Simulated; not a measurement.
# The potential step between two gates: 1T-ZrSe2 bilayer, AA

Two oppositely charged gates put a neutral stack in a displacement field D. The voltage between them is D/ε₀ times an electrical distance, shorter than the real one because the stack screens.

**Method.** Plane waves with PAW datasets (the program's set soft_2), PBE-D3(BJ); isolated slab, charged sheets 5 Å from the outer atoms behind model barriers, atoms held. Voltages count from the uncharged case.

| run | D/ε₀ (V/nm) | step in an electron's potential, upper less lower gate (eV) |
| --- | --- | --- |
| run 1 | −1.810 | −1.562 |
| run 2 | 0.000 | 0.000 |
| run 3 | 0.905 | 0.782 |
| run 4 | 1.810 | 1.562 |
| run 5 | 2.714 | 2.341 |
| run 6 | 3.619 | ? |

**Question.** What value belongs in the row marked “?”, and how far can the other rows tell?

A least-squares line through the 5 rows shown has slope 0.8628 and intercept 0.0001; no row lies more than 0.001 eV off it. The size of the slope, 0.863 nm, is the electrical distance; the sheets are 1.925 nm apart, and screening reaches beyond the outer atoms. At 3.619 it gives 0.8628 × 3.619 + 0.0001 = 3.123 eV, beyond the rows fitted. Rounding and scatter of the rows alone allow about ±0.001 eV there.

The run itself gives 3.114 eV: a miss of −0.009 eV, or 0.3 % of the value. Screening stays linear to within 1 % over this range.

Caveats: The gates are model sheets, not atoms.

Measured cost of this study's runs, whether or not they are used above (PBE-D3(BJ), ZrSe2, 6 atoms, cutoff 420 eV), all on 4 threads of Intel Xeon Platinum 8488C (Sapphire Rapids), shared host:

| run | k-mesh | runs | wall time |
| --- | --- | --- | --- |
| cell relaxation | 12×12×1 | 1 | 64 s |
| SCF, bands and DOS | 24×24×1 | 3 | 69 to 77 s each |
| SCF and bands | 24×24×1 | 3 | 73 to 74 s each |
